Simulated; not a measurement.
# Phonons of Pd-Ir-Pd stack of (100) layers, part 2 of 3

The plan: relax Pd-Ir-Pd stack of (100) layers, check its phonons, and, if the lattice is stable, compute its Eliashberg function and ρ(T).

DFT PBE, scalar-relativistic, plane waves, PAW; PAW set soft_1.

So far: Set-up; Quick single point; Relaxation; Relaxing tightly for phonons.

## 5. Phonons by linear response: q 2×2×1, k 6×6×1

Before any scattering is computed, the phonons show whether the structure is a minimum.

File input.yaml:

```yaml
crystal:
  lattice:
    - [2.7244090079, 0.0, 0.0]
    - [0.0, 2.7244090079, 0.0]
    - [0.0, 0.0, 31.479999768]
  atoms:
    - { symbol: Pd, position: [0.0, 0.0, 0.1747587096] }
    - { symbol: Ir, position: [0.5, 0.5, 0.2357052114] }
    - { symbol: Pd, position: [0.0, 0.0, 0.2966517132] }
  periodic: [true, true, false]
kpoints:
  mp_grid: { grid: [6, 6, 1] }
hamiltonian:
  xc: pbe
  pseudopotentials: { kind: paw, paw: { folder: soft_1 } }
scf:
  occupations: { method: methfessel_paxton, width: 0.2 }
output:
  eigenvalues: true
phonons:
  method: dfpt
  qmesh: [2, 2, 1]
  temperatures: { t_max: 1000, t_step: 50 }
  qpath:
    path: [[0.0, 0.0, 0.0], [0.0, 0.5, 0.0], [0.5, 0.5, 0.0], [0.0, 0.0, 0.0]]
    npoints: 10
```

The run is started by

```sh
dft run input.yaml --threads 8 --pin off --max-ram 20480MiB --backend cpu --events-out ev --progress --plain --runs-dir out
```

Numbers of over 12 decimals in the logs are rounded to 6 here.

Log:

```text
Warning: crystal.symmetry: narrowed to the stabiliser of the run's FFT grids — unitary ops 16 → 8. A phonons.method: dfpt run fills in the rows of the dynamical matrix that it does not solve by its symmetry operations, which is exact only for operations that map its FFT grids onto themselves: filled in by any other, the frequencies could depend on the order in which like atoms are typed, or, by more than the grids' own error, on where the crystal sits among the grids' points. Excluded: 8 operations. The run can therefore solve more perturbations, solve them on more k-points, or both, and cost more. [rest of the remark cut]
[...]
Crystal: 3 atoms, lattice volume = 233.657 Å³
Basis set: ecut = 420 eV, 4669 PW (Γ), exchange–correlation on 40×40×432 points (8 copies of the dense FFT grid, shifted against one another)
Bands: 32, of which v1, the nominal top of the filled ones, is band 27 counted from 1 (26 counted from 0)
Symmetry: 16 space group operations
k-points: 10 of 36 (irreducible under 8 space group operations)
[...]
SCF iter   1: F=—  HF=-25887.676806 eV  |F-HF|=—  |Δ(HF+E_count)|=         —  Δρ=1.07e-1  dr2=6.08e1  ethr=3.10e-3  ⟨swp⟩=14.2  Hψ=2398  notcnv=0
[...]
SCF iter  15: F=-25880.763194 eV  HF=-25880.763194 eV  |F-HF|=1.31e-10  |Δ(HF+E_count)|=  3.24e-10  S|Δr|=    0.00e0  Δρ=2.49e-8  dr2=1.81e-12  ethr=1.00e-12  ⟨swp⟩=18.8  Hψ=2538  notcnv=0
SCF 1 converged in 15 iterations: F = -25880.763194 eV  dr2 = 1.81e-12
[...]
phonons: the bands overlap, so this run is a metal and interpolates without the dipole-dipole term. If the crystal is really an insulator or semiconductor, its LO-TO splitting is missing
NSCF: frozen V_eff on 10 k-points
WARN: eigensolver did not converge (k=0): 1 band(s) unlocked after 2 eigensolves, warm-restarted (20 sweeps on the last) at ethr=2.03e-12 eV (storage-precision floor; scheduled 1.00e-12 eV) (lowest unlocked band 31, counted from 0; max residual 2.19e-4 eV among the unlocked bands, 2.19e-4 eV over every band; other slots of this pass that fall short are told together in one closing line; warning suppressed until the next SCF loop or pass starts)
WARN: eigensolver did not converge in 7 slots of this pass, the one above among them; of largest residual over every band (k=0): 1 band(s) unlocked (lowest unlocked band 31, counted from 0; max residual 2.19e-4 eV among the unlocked bands, 2.19e-4 eV over every band); of lowest unlocked band (k=0): band 31
[...]
DFPT response loops at q = (0, 0, 0) (fractional): preconditioner auto → none (partly filled bands, converged f_vac=0.757); β = 0.50; Broyden in place of MSR1
[...]
SCF converged after 15 iterations
Stability not checked: this state was not tested for a lower state beside it, because cold or Methfessel-Paxton smearing, or corrected tetrahedra, fill the levels in a way that the test cannot read (fill_not_monotonic; see scf.lower_state_search)
Free energy (F): -25880.763194 eV
[...]
Internal energy: -25880.742404 eV  (E = F + TS)
E sigma→0 (E₀):  -25880.757996 eV
Entropy (-TS):   -0.020789 eV (-6.930 meV/atom)
Fermi energy:    -4.873579 eV
[...]
--- Band table (eV; the first three rows and the last of 10) ---
  k-point 0: bands = [... 23 lower, -6.4618, -5.8941, -5.6896, -4.7430, -4.5041, -4.5041, -4.2027, -2.9046, ... 1 higher]
  k-point 1: bands = [... 23 lower, -6.3038, -6.1224, -6.0831, -5.3672, -4.5398, -4.4033, -3.6980, -1.2323, ... 1 higher]
  k-point 2: bands = [... 23 lower, -6.6375, -6.3495, -5.2408, -4.8695, -4.8639, -4.4741, -1.8697, 0.7157, ... 1 higher]
  k-point 9: bands = [... 23 lower, -4.6900, -4.6886, -4.6835, -2.7652, -0.5942, -0.5942, 3.4558, 3.4558, ... 1 higher]
--- Phonons (Γ-DFPT): 6 representative perturbations + reference (Σ response iterations 30) ---
  ASR residual: 6.681e-5 → 0.000e0 eV/Å²; symmetrization residual: 1.508e-5 eV/Å²
  The last average, over the group as it would stand without the narrowing to the FFT grids, took up to 6.335e-6 eV/Å² of the zone centre's force constants
  ASR residual per site (eV/Å²): 2.59e-5 6.68e-5 2.47e-5
  Γ frequencies (cm⁻¹): 0.00 0.00 0.00 84.94 84.94 136.48 136.48 138.30 157.06
--- Phonons (arbitrary-q DFPT): 3 irreducible q on the 2×2×1 mesh ---
  q = [0.0000, 0.0000, 0.0000] (star 1, of the zone-centre solve; hermiticity 3.29e-6, symmetrization 3.03e-12, taken by the last average 6.91e-7): -0.00 0.00 0.00 84.94 84.94 136.48 136.48 138.30 157.06
  q = [0.0000, -0.5000, 0.0000] (star 2, 9 solved perturbations on 16 of 36 k-point pairs; hermiticity 3.82e-6, symmetrization 8.37e-9, taken by the last average 4.27e-7): 61.16 82.88 91.38 93.16 96.80 121.30 183.00 187.53 195.42
  q = [-0.5000, -0.5000, 0.0000] (star 1, 6 solved perturbations in 78 linear systems a pass and spin channel, the states on 16 of 36 k-point pairs; hermiticity 2.22e-6, symmetrization 2.02e-9, taken by the last average 7.48e-7): -66.71 98.28 98.28 106.88 113.76 180.37 180.37 197.64 197.64
  sum rule: each row above includes the acoustic sum rule's correction from the zone centre's row sums; it moved no ω² by more than (0.31 cm⁻¹)²
  mesh force constants: q→R imaginary residual 1.88e-17; ASR residual 6.681e-5 → 0.000e0 eV/Å²; symmetrization residual 2.665e-15 eV/Å²
  interpolated dispersion: 31 rows × 9 modes
  density of states and harmonic sums: on the 24×24×1 q-mesh, interpolated from the force constants of a 2×2×1 supercell (no non-analytic term)
  largest difference from the sums on the solved wave vectors: F 2.12e-1 eV, S 2.88e-4 and C_V 7.55e-5 eV/K
  zero-point energy: 0.066462 eV/cell   skipped modes (ω ≤ 0): 16, of them read as no rigid motion or as one in doubt: 13 (1.198e-1 modes/cell left out, lowest -66.71 cm⁻¹)   left out of the sums: 1.39e-2 of the cell's modes: C_V's classical limit lies that fraction below 3 k_B per atom; for a crystal, a wire or a layer, F and S can be off by more, and a phonons.interpolated_qmesh denser along its periods is the remedy for the sampling
```

Wall time 44 s (8 threads of Arm Neoverse V2, shared host); peak memory 1.2 GiB.

The column dr2 measures how far the density is from self-consistency, as an energy; F and HF (Harris–Foulkes) agree once it is small.

This step gave:

```yaml
share_of_imaginary_modes_in_the_plain_interpolation_between_solved_wavevectors: 0.0131
highest_frequency_solved_or_plainly_interpolated: 197.6 cm⁻¹
```

Solved on the 2×2×1 mesh alone; all other wavevectors are interpolated. Phonon branches along the path, in cm⁻¹:

```csv
point,branch 1,branch 2,branch 3,branch 4,branch 5,branch 6,branch 7,branch 8,branch 9
Γ,0,0,0,85,85,136,136,138,157
halfway,44,56,67,88,123,134,144,161,173
X,61,83,91,93,97,121,183,188,195
halfway,52,65,96,114,143,143,168,187,193
M,-67,98,98,107,114,180,180,198,198
halfway,51,62,89,126,145,148,154,159,164
Γ,0,0,0,85,85,136,136,138,157
```

The phonon branches as a text plot (rows in cm⁻¹):

```
    192 |            ***************************
    181 |         *************   ****************
    170 |      ********        ********      *******
    159 |***********              **              ***************
    148 | ***   **               ***            **  ************
    137 |****  ******               **       ***       **  ******
    126 |  *******   *******   **     *    **       ************
    115 |    **   ***       ********** ****  *******     **
    104 |  **        **     **        **********           ***
     93 | *     *****************************   *******       **
     82 |*******    ******    *     ***      ***       **       *
     71 |       **** **        ** **            **
     60 |    *****  **************                *********
     49 |      *****             *                *******  ***
     38 |  **  *                                         *****
     27 |    **                   **                       *****
     16 | ***                                   **            **
      5 |**                                                     *
     -6 |
    -17 |
    -28 |
    -39 |                           **       ***
    -50 |                             *
    -61 |                              ******
         Γ               X               M                      Γ
```

Lowest modes at the softest wavevector of the mesh. The modes at q = (0.500, 0.500, 0.000) (shares of kinetic energy by element, %) (negative means imaginary):

```
mode  frequency (cm⁻¹)  Pd %  Ir %
   1             -66.7     0   100
   2              98.3     6    94
   3              98.3     6    94
   4             106.9   100     0
   5             113.8   100     0
   6             180.4   100     0
```

Displacements in mode 1 (-66.7 cm⁻¹), the largest set to 1, in the home cell:
```
Pd1  0.00  0.00  0.00
Ir2  0.00  0.00 -1.00
Pd3  0.00  0.00  0.00
```

Displacements in mode 6 (180.4 cm⁻¹), the largest set to 1, in the home cell:
```
Pd1 -0.08 -1.00  0.00
Ir2  0.00  0.00  0.00
Pd3  0.08  1.00  0.00
```

Among the solved wavevectors the lowest mode, translations apart, is -66.7 cm⁻¹, imaginary.

## 6. Phonons by linear response: q 3×3×1, k 9×9×1

An imaginary mode on so few k-points may come from the sampling, so the phonons are repeated with another q and k mesh.

Edit input.yaml of step 5 so:

```diff
@@ -11,3 +11,3 @@
 kpoints:
-  mp_grid: { grid: [6, 6, 1] }
+  mp_grid: { grid: [9, 9, 1] }
 hamiltonian:
@@ -21,3 +21,3 @@
   method: dfpt
-  qmesh: [2, 2, 1]
+  qmesh: [3, 3, 1]
   temperatures: { t_max: 1000, t_step: 50 }
```

Log:

```text
[...]
Crystal: 3 atoms, lattice volume = 233.657 Å³
Basis set: ecut = 420 eV, 4669 PW (Γ), exchange–correlation on 40×40×432 points (8 copies of the dense FFT grid, shifted against one another)
Bands: 32, of which v1, the nominal top of the filled ones, is band 27 counted from 1 (26 counted from 0)
Symmetry: 16 space group operations
k-points: 15 of 81 (irreducible under 8 space group operations)
[...]
SCF iter   1: F=—  HF=-25887.691308 eV  |F-HF|=—  |Δ(HF+E_count)|=         —  Δρ=1.07e-1  dr2=6.14e1  ethr=3.10e-3  ⟨swp⟩=13.1  Hψ=3489  notcnv=0
[...]
SCF iter  16: F=-25880.796989 eV  HF=-25880.796989 eV  |F-HF|=1.27e-10  |Δ(HF+E_count)|=  6.55e-11  S|Δr|=    0.00e0  Δρ=3.01e-8  dr2=2.53e-12  ethr=1.00e-12  ⟨swp⟩=9.9  Hψ=2968  notcnv=0
SCF 1 converged in 16 iterations: F = -25880.796989 eV  dr2 = 2.53e-12
[...]
SCF converged after 16 iterations
[...]
Free energy (F): -25880.796989 eV
[...]
Internal energy: -25880.770138 eV  (E = F + TS)
E sigma→0 (E₀):  -25880.790276 eV
Entropy (-TS):   -0.026851 eV (-8.950 meV/atom)
Fermi energy:    -4.952105 eV
[...]
--- Band table (eV; the first three rows and the last of 15) ---
  k-point 0: bands = [... 23 lower, -6.5061, -5.9337, -5.7167, -4.7730, -4.5668, -4.5668, -4.3073, -2.9386, ... 1 higher]
  k-point 1: bands = [... 23 lower, -6.4528, -6.0336, -5.9262, -5.2000, -4.5004, -4.4798, -4.2307, -1.9806, ... 1 higher]
  k-point 2: bands = [... 23 lower, -6.3138, -6.2768, -6.1798, -5.3844, -4.7791, -4.4591, -3.1626, -0.5598, ... 1 higher]
  k-point 14: bands = [... 23 lower, -5.0299, -4.8216, -4.7725, -3.4222, -1.4765, 0.0399, 2.1247, 3.6416, ... 1 higher]
[...]
ASR residual: 7.570e-5 → 0.000e0 eV/Å²; symmetrization residual: 7.074e-5 eV/Å²
[...]
ASR residual per site (eV/Å²): 6.07e-5 5.83e-5 7.57e-5
  Γ frequencies (cm⁻¹): 0.00 0.00 0.00 86.03 86.03 134.21 134.30 134.30 156.34
--- Phonons (arbitrary-q DFPT): 3 irreducible q on the 3×3×1 mesh ---
[...]
interpolated dispersion: 31 rows × 9 modes
[...]
```

Elapsed: 2.1 min, on 8 threads; peak memory 1.9 GiB.

Numbers from this step:

- share of imaginary modes in the plain interpolation between solved wavevectors: 0.0292
- highest frequency, solved or plainly interpolated: 197.1 cm⁻¹

Solved on the 3×3×1 mesh alone; all other wavevectors are interpolated. Phonon branches along the path, in cm⁻¹:

```
  point  branch 1  branch 2  branch 3  branch 4  branch 5  branch 6  branch 7  branch 8  branch 9
      Γ         0         0         0        86        86       134       134       134       156
halfway        22        54        58        81       111       121       149       159       169
      X       -68        75        76        83        93       116       170       188       197
halfway        57        79        81       115       117       138       163       184       185
      M        42        80        80       119       119       179       179       184       184
halfway        64        70        80       117       120       146       150       154       160
      Γ         0         0         0        86        86       134       134       134       156
```

The phonon branches as a text plot (rows in cm⁻¹):

```
    192 |            ************
    181 |         *****        *******************
    170 |       **  **********    *****      *******
    158 |***********          ****  **          *******  ********
    147 |  **** **                **                **********
    136 |**    *                 *                     **********
    125 | ***** *****          **               *******       **
    114 |      ***   *****************************************
    103 |    **   **          *                          *****
     92 | ***       ***********                            *****
     81 |************************************************       *
     70 |         ********        **         **********  **
     59 |       ****             *  **       ***    *******
     48 |    ***                      ***  **            *****
     37 |  *****               **        **
     26 | ***   **                                         *****
     15 | *                                                   **
      4 |*                                                      *
     -7 |
    -18 |
    -29 |         **          *
    -40 |
    -51 |           *       **
    -62 |            *******
         Γ               X               M                      Γ
```

Lowest modes at the softest wavevector of the mesh. The modes at q = (0.000, -0.333, 0.000) (shares of kinetic energy by element, %) (negative means imaginary):

```csv
mode,frequency (cm⁻¹),Pd %,Ir %
1,-45.5,43,57
2,65.1,44,56
3,74.2,39,61
4,78.1,100,0
5,98.9,56,44
6,122.2,83,17
```

Displacements in mode 1 (-45.5 cm⁻¹), the largest set to 1, in the home cell (x, y, z of the real part, then of the imaginary part):
```
Pd1  0.00  0.01  0.81  0.00  0.04 -0.18
Ir2  0.00  0.95  0.00  0.00  0.30  0.00
Pd3  0.00  0.01 -0.81  0.00  0.04  0.18
```

Displacements in mode 6 (122.2 cm⁻¹), the largest set to 1, in the home cell (x, y, z of the real part, then of the imaginary part):
```
Pd1  0.00 -0.05  1.00  0.00  0.54  0.10
Ir2  0.00  0.00 -0.31  0.00  0.00  0.44
Pd3  0.00  0.05  1.00  0.00 -0.54  0.10
```

The modes has structure finer than the step of the table below, so its rows give means over 10 cm⁻¹, whole bins alone (the curve runs from -77.2 to 213 cm⁻¹). Peaks (cm⁻¹: height): Ir 79.6: 0.105, 158.0: 0.0263; Pd 92.4: 0.0390, 117.9: 0.148, 159.8: 0.0662, 183.5: 0.0740.

Phonopy on the run's constants, 21x21x1 mesh, Gaussian sigma 2.1 cm⁻¹. Table of modes by wavenumber; means over each step; values in 1/cm⁻¹/cell:

| wavenumber (cm⁻¹) | Ir | Pd |
| --- | --- | --- |
| -70 | 9.5e-4 | 8.0e-4 |
| -60 | 0.00315 | 0.00259 |
| -50 | 0.00299 | 0.00236 |
| -40 | 0.00260 | 0.00197 |
| -30 | 0.00273 | 0.00200 |
| -20 | 0.00233 | 0.00163 |
| -10 | 1.2e-4 | 8.7e-5 |
| 0 | 3.1e-4 | 3.5e-4 |
| 10 | 0.00102 | 0.00112 |
| 20 | 0.00469 | 0.00413 |
| 30 | 0.00721 | 0.00595 |
| 40 | 0.0114 | 0.00837 |
| 50 | 0.0192 | 0.0114 |
| 60 | 0.0239 | 0.0125 |
| 70 | 0.0421 | 0.0157 |
| 80 | 0.0779 | 0.0298 |
| 90 | 0.0152 | 0.0345 |
| 100 | 0.00349 | 0.0273 |
| 110 | 0.00511 | 0.0474 |
| 120 | 0.00990 | 0.105 |
| 130 | 0.00576 | 0.0231 |
| 140 | 0.00328 | 0.0176 |
| 150 | 0.00992 | 0.0343 |
| 160 | 0.0239 | 0.0598 |
| 170 | 0.0117 | 0.0514 |
| 180 | 0.00588 | 0.0670 |
| 190 | 0.00281 | 0.0283 |
| 200 | 5.3e-4 | 0.00302 |

No LO-TO term; unit eigenvectors of the mass-weighted matrix. The modes at Γ (shares of kinetic energy by element, %):

```csv
mode,frequency (cm⁻¹),symmetry,Pd %,Ir %
1,0.0,unnamed,53,47
2,0.0,unnamed,53,47
3,0.0,unnamed,53,47
4,86.0,Eg,100,0
5,86.0,Eg,100,0
6,134.2,unnamed,100,0
7,134.3,unnamed,47,53
8,134.3,unnamed,47,53
9,156.3,A2u,47,53
```

Displacements in mode 4 (86.0 cm⁻¹), the largest set to 1:
```
Pd1  1.00  0.03  0.00
Ir2  0.00  0.00  0.00
Pd3 -1.00 -0.03  0.00
```

Displacements in mode 9 (156.3 cm⁻¹), the largest set to 1:
```
Pd1  0.00  0.00 -0.90
Ir2  0.00  0.00  1.00
Pd3  0.00  0.00 -0.90
```

Among the solved wavevectors the lowest mode, translations apart, is -45.5 cm⁻¹, imaginary.

(Part 2 of 3 ends here.)

[Logs are printed without paths, hosts, clocks, repeated set-up lines and the standing remarks that a program may print on its own settings, such as how far it seeks lower states.]

[Hosts, paths, dates, database ids (printed as entryN), source tags and the programs' standing remarks are cut or masked in the printed files.]
